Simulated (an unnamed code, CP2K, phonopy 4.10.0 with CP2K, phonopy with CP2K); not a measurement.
# KBaH3 (Pm-3m): zone-centre modes from displaced atoms, part 3 of 3

Aim: the zone-centre modes of KBaH3 (Pm-3m) from the forces on displaced atoms, in more than one program.

unnamed code; DFT LDA, scalar-relativistic, plane waves, PAW (first level; the others are named where they enter).

So far. Step 6 (Reference phonons by linear response): The lowest optical mode at Γ is imaginary, 420i cm⁻¹. Step 7 (Displaced cells, CP2K GFN1-xTB): The largest force components lie between 0.0059 and 0.073 eV/Å.

The structure was built from a prototype and need not be the compound's stable phase.

### Step 8. From forces to phonons, CP2K GFN1-xTB

Level of this step: GFN1-xTB tight binding, periodic (phonopy 4.10.0 with CP2K).

Forces over shifts give the constants, symmetry fills in the rest, and the drift of the forces is removed so that the acoustic modes vanish at Γ.

Input file phonons.py:

```python
import numpy as np
import phonopy

ph = phonopy.load('phonopy_disp.yaml', produce_fc=False, is_nac=False)
f = np.load('forces.npy')
ph.forces = f - f.mean(axis=1, keepdims=True)
ph.produce_force_constants()
ph.symmetrize_force_constants()
ph.run_qpoints([[0, 0, 0]])
print('THz', np.round(ph.qpoints.frequencies[0], 3))
ph.set_irreps([0, 0, 0], degeneracy_tolerance=0.05)
ph.show_irreps()
```

The run is started by

```sh
$ python phonons.py
```

Output:

```text
THz [-1.437 -1.437 -1.437 -0.     0.     0.     9.622  9.622  9.622 12.127
 12.127 12.127 25.017 25.017 25.017]

-------------------------------
  Irreducible representations
-------------------------------
q-point: [0. 0. 0.]
Point group: m-3m
Point group at q-point: m-3m

Original rotation matrices:

     1         2         3         4         5         6
 --------  --------  --------  --------  --------  --------
  1  0  0  -1  0  0   0 -1  0   0  1  0  -1  0  0   1  0  0
  0  1  0   0 -1  0   1  0  0  -1  0  0   0 -1  0   0  1  0
  0  0  1   0  0 -1   0  0  1   0  0 -1   0  0  1   0  0 -1

     7         8         9        10        11        12
 --------  --------  --------  --------  --------  --------
  0  1  0   0 -1  0   1  0  0  -1  0  0   0 -1  0   0  1  0
 -1  0  0   1  0  0   0 -1  0   0  1  0  -1  0  0   1  0  0
  0  0  1   0  0 -1   0  0 -1   0  0  1   0  0 -1   0  0  1

    13        14        15        16        17        18
 --------  --------  --------  --------  --------  --------
 -1  0  0   1  0  0   0  1  0   0 -1  0   0  0  1   0  0 -1
  0  1  0   0 -1  0   1  0  0  -1  0  0   1  0  0  -1  0  0
  0  0 -1   0  0  1   0  0 -1   0  0  1   0  1  0   0 -1  0

    19        20        21        22        23        24
 --------  --------  --------  --------  --------  --------
  0  0  1   0  0 -1   0  0  1   0  0 -1   0  0  1   0  0 -1
  0 -1  0   0  1  0  -1  0  0   1  0  0   0  1  0   0 -1  0
  1  0  0  -1  0  0   0 -1  0   0  1  0  -1  0  0   1  0  0

    25        26        27        28        29        30
 --------  --------  --------  --------  --------  --------
  0  0 -1   0  0  1   0  0 -1   0  0  1   0  0 -1   0  0  1
  1  0  0  -1  0  0   0 -1  0   0  1  0  -1  0  0   1  0  0
  0 -1  0   0  1  0  -1  0  0   1  0  0   0  1  0   0 -1  0

    31        32        33        34        35        36
 --------  --------  --------  --------  --------  --------
  0  0 -1   0  0  1   0  1  0   0 -1  0   1  0  0  -1  0  0
[...]
37        38        39        40        41        42
 --------  --------  --------  --------  --------  --------
[...]
43        44        45        46        47        48
 --------  --------  --------  --------  --------  --------
[...]
Transformation matrix:

 1.000  0.000  0.000
 0.000  1.000  0.000
 0.000  0.000  1.000

Rotation matrices after transformation matrix:

     E         i        C4        S4       C4^2       sgh
 --------  --------  --------  --------  --------  --------
[...]
C4        S4       C4^2       sgh       C2        sgd
 --------  --------  --------  --------  --------  --------
[...]
C4^2       sgh       C2        sgd       C3        S6
 --------  --------  --------  --------  --------  --------
[...]
C2        sgd       C3        S6        C4        S4
 --------  --------  --------  --------  --------  --------
[...]
C3        S6        C2        sgd       C3        S6
 --------  --------  --------  --------  --------  --------
[...]
C4        S4        C3        S6        C4        S4
 --------  --------  --------  --------  --------  --------
[...]
0  1  0   0 -1  0   0  0  1   0  0 -1   0  0  1   0  0 -1
  1  0  0  -1  0  0   1  0  0  -1  0  0   0 -1  0   0  1  0

    C3        S6        C2        sgd       C3        S6
 --------  --------  --------  --------  --------  --------
  0 -1  0   0  1  0  -1  0  0   1  0  0   0 -1  0   0  1  0
  0  0  1   0  0 -1   0  0  1   0  0 -1   0  0 -1   0  0  1
 -1  0  0   1  0  0   0  1  0   0 -1  0   1  0  0  -1  0  0

    C2        sgd       C3        S6        C4        S4
 --------  --------  --------  --------  --------  --------
 -1  0  0   1  0  0   0  1  0   0 -1  0   1  0  0  -1  0  0
  0  0 -1   0  0  1   0  0 -1   0  0  1   0  0 -1   0  0  1
  0 -1  0   0  1  0  -1  0  0   1  0  0   0  1  0   0 -1  0

Character table:

  1 (  -1.437): T1u
    ( 3,   0.0) ( 3, 180.0) ( 1,   0.0) ( 1, 180.0) ( 1, 180.0) ( 1,   0.0)
    ( 1,   0.0) ( 1, 180.0) ( 1, 180.0) ( 1,   0.0) ( 1, 180.0) ( 1,   0.0)
    ( 1, 180.0) ( 1,   0.0) ( 1, 180.0) ( 1,   0.0) ( 0,   0.0) ( 0,   0.0)
    ( 1, 180.0) ( 1,   0.0) ( 0,   0.0) ( 0,   0.0) ( 1,   0.0) ( 1, 180.0)
    ( 0,   0.0) ( 0,   0.0) ( 1, 180.0) ( 1,   0.0) ( 0,   0.0) ( 0,   0.0)
    ( 1,   0.0) ( 1, 180.0) ( 0,   0.0) ( 0,   0.0) ( 1,   0.0) ( 1, 180.0)
    ( 0,   0.0) ( 0,   0.0) ( 1, 180.0) ( 1,   0.0) ( 0,   0.0) ( 0,   0.0)
    ( 1, 180.0) ( 1,   0.0) ( 0,   0.0) ( 0,   0.0) ( 1,   0.0) ( 1, 180.0)

  4 (   0.000): T1u
    ( 3,   0.0) ( 3, 180.0) ( 1,   0.0) ( 1, 180.0) ( 1, 180.0) ( 1,   0.0)
    ( 1,   0.0) ( 1, 180.0) ( 1, 180.0) ( 1,   0.0) ( 1, 180.0) ( 1,   0.0)
    ( 1, 180.0) ( 1,   0.0) ( 1, 180.0) ( 1,   0.0) ( 0,   0.0) ( 0,   0.0)
    ( 1, 180.0) ( 1,   0.0) ( 0,   0.0) ( 0,   0.0) ( 1,   0.0) ( 1, 180.0)
    ( 0,   0.0) ( 0,   0.0) ( 1, 180.0) ( 1,   0.0) ( 0,   0.0) ( 0,   0.0)
    ( 1,   0.0) ( 1, 180.0) ( 0,   0.0) ( 0,   0.0) ( 1,   0.0) ( 1, 180.0)
    ( 0,   0.0) ( 0,   0.0) ( 1, 180.0) ( 1,   0.0) ( 0,   0.0) ( 0,   0.0)
    ( 1, 180.0) ( 1,   0.0) ( 0,   0.0) ( 0,   0.0) ( 1,   0.0) ( 1, 180.0)

  7 (   9.622): T1u
[...]
10 (  12.127): T2u
[...]
13 (  25.017): T1u
    ( 3,   0.0) ( 3, 180.0) ( 1,   0.0) ( 1, 180.0) ( 1, 180.0) ( 1,   0.0)
    ( 1,   0.0) ( 1, 180.0) ( 1, 180.0) ( 1,   0.0) ( 1, 180.0) ( 1,   0.0)
    ( 1, 180.0) ( 1,   0.0) ( 1, 180.0) ( 1,   0.0) ( 0,   0.0) ( 0,   0.0)
    ( 1, 180.0) ( 1,   0.0) ( 0,   0.0) ( 0,   0.0) ( 1,   0.0) ( 1, 180.0)
    ( 0,   0.0) ( 0,   0.0) ( 1, 180.0) ( 1,   0.0) ( 0,   0.0) ( 0,   0.0)
    ( 1,   0.0) ( 1, 180.0) ( 0,   0.0) ( 0,   0.0) ( 1,   0.0) ( 1, 180.0)
    ( 0,   0.0) ( 0,   0.0) ( 1, 180.0) ( 1,   0.0) ( 0,   0.0) ( 0,   0.0)
    ( 1, 180.0) ( 1,   0.0) ( 0,   0.0) ( 0,   0.0) ( 1,   0.0) ( 1, 180.0)
```

Numbers from this step:

```yaml
highest_optical_zone_centre_mode_no_lo_to_term: 834.5 cm⁻¹
lowest_optical_zone_centre_mode: -47.92 cm⁻¹
```

No LO-TO term; unit eigenvectors of the mass-weighted matrix. Modes at Γ, with each element's share of the kinetic energy (negative means imaginary):

```tsv
mode	frequency (cm⁻¹)	symmetry	K %	Ba %	H %
1	-47.9	T1u	77	20	3
2	-47.9	T1u	77	20	3
3	-47.9	T1u	77	20	3
4	0.0	T1u	22	77	2
5	0.0	T1u	22	77	2
6	0.0	T1u	22	77	2
7	321.0	T1u	1	3	96
8	321.0	T1u	1	3	96
9	321.0	T1u	1	3	96
10	404.5	T2u	0	0	100
11	404.5	T2u	0	0	100
12	404.5	T2u	0	0	100
13	834.5	T1u	0	0	100
14	834.5	T1u	0	0	100
15	834.5	T1u	0	0	100
```

Displacements in mode 3 (-47.9 cm⁻¹), the largest set to 1:
```
K1   0.00  1.00  0.39
Ba2  0.00 -0.27 -0.11
H3   0.00 -0.84 -0.14
H4   0.00 -0.35 -0.33
H5   0.00 -0.84 -0.33
```

Displacements in mode 9 (321.0 cm⁻¹), the largest set to 1:
```
K1   0.00  0.02  0.01
Ba2  0.00 -0.02 -0.01
H3   0.00  1.00  0.17
H4   0.00  0.32  0.54
H5   0.00  1.00  0.54
```

The highest optical mode goes from 1082 cm⁻¹ in the first level to 834 cm⁻¹ in the same cell, which was relaxed with LDA and not with GFN1-xTB.

### Step 9. The two compared: unnamed-code LDA and CP2K GFN1-xTB

Both runs label their modes, so like is set beside like.

Worked out from the results:

| Item | Value |
| --- | --- |
| root-mean-square difference | 468.4 cm⁻¹ |
| largest difference | 824.7 cm⁻¹ |

Optical modes, paired by symmetry label. Frequencies side by side, by row:

```tsv
q (reciprocal lattice)	mode	unnamed-code LDA (cm⁻¹)	CP2K GFN1-xTB (cm⁻¹)
0 0 0	1	-420.2	404.5
0 0 0	2	-420.2	404.5
0 0 0	3	-420.2	404.5
0 0 0	4	-337.2	-47.9
0 0 0	5	-337.2	-47.9
0 0 0	6	-337.2	-47.9
0 0 0	10	91.8	321
0 0 0	11	91.8	321
0 0 0	12	91.8	321
0 0 0	13	1082	834.5
0 0 0	14	1082	834.5
0 0 0	15	1082	834.5
```

The largest difference on the solved modes is 824.7 cm⁻¹, 76 % of the first level's highest frequency, on a mode that goes from 420i to 404 cm⁻¹.

### Step 10. The ladder

Results are set side by side.

Optical modes at the zone centre, no LO-TO term. Levels:

```tsv
level	volume (Å³/atom)	highest (cm⁻¹)	median (cm⁻¹)	lowest optical (cm⁻¹)	imaginary modes	CPU time (s)
unnamed-code LDA	25.13	1082	-122.7	-420.2	6	94.5
CP2K GFN1-xTB	25.13	834.5	362.7	-47.9	3	–
```

The highest mode spans 834.5 to 1082.3 cm⁻¹ over the rows.

### Step 11. Summary of results

```json
{
 "space group after relaxation": "Pm-3m",
 "volume per atom": "25.1 Å³",
 "gap on the k-mesh": "1.52 eV",
 "highest and lowest optical mode, unnamed-code LDA": "1082 and -420 cm⁻¹",
 "highest and lowest optical mode, CP2K GFN1-xTB": "834 and -48 cm⁻¹",
 "highest optical zone-centre mode (no LO-TO term) (first level)": "1082 cm⁻¹"
}
```

With unnamed-code LDA the optical modes of KBaH3 at the zone centre run from 420i to 1082 cm⁻¹, so the structure is a saddle point at this level. Without the LO-TO term the highest polar mode is the transverse one. In the first level's cell, CP2K GFN1-xTB misses unnamed-code LDA by 43 % of its highest frequency (root mean square). Imaginary modes count as negative numbers here; near zero a small change of the force constants moves a frequency far, so these shares overstate differences in soft modes and another measure could rank the levels otherwise. Run on this crystal but set aside and not shown: SIESTA LDA SZP (a grid too coarse for forces; it missed the first level by 16 % in the root mean square); CP2K LDA DZVP-MOLOPT-SR-GTH (Gaussian sets with semicore s-block shells gave wrong forces in tests; it missed the first level by 2.3 % in the root mean square). Every level has imaginary modes at the zone centre, so this structure is a saddle point. No LO-TO term was added to the displaced-cell results, so polar modes near Γ lack their splitting. Fitted and semiempirical models are trusted only near the systems that they were fitted to. These are harmonic frequencies at zero temperature: anharmonic shifts and linewidths and thermal expansion are left out. Spin-orbit coupling is left out, which can matter for the heavy elements here. The structure is a hypothetical one, built on a prototype.

Measured cost of this study's runs, whether or not they are used above (KBaH3, 5 atoms), all on 2 threads of Arm Neoverse V2, shared host:

| program | run | level | k-mesh | cutoff | supercell | runs | wall time |
| --- | --- | --- | --- | --- | --- | --- | --- |
| unnamed code | SCF | LDA | 4×4×4 | 420 eV | – | 1 | 0.83 s |
| unnamed code | cell relaxation | LDA | 4×4×4 | 420 eV | – | 1 | 4.1 s |
| unnamed code | cell relaxation | LDA | 6×6×6 | 420 eV | – | 2 | 3.8 to 4.1 s each |
| unnamed code | DFPT phonons | LDA | 6×6×6 | 420 eV | – | 1 | 48 s |

[Host names and launcher messages were left out of these logs when they were recorded.]

[Logs are printed without paths, hosts, clocks, repeated set-up lines and the standing remarks that a program may print on its own settings, such as how far it seeks lower states.]

[Hosts, paths, dates, database ids (printed as entryN), source tags and the programs' standing remarks are cut or masked in the printed files.]
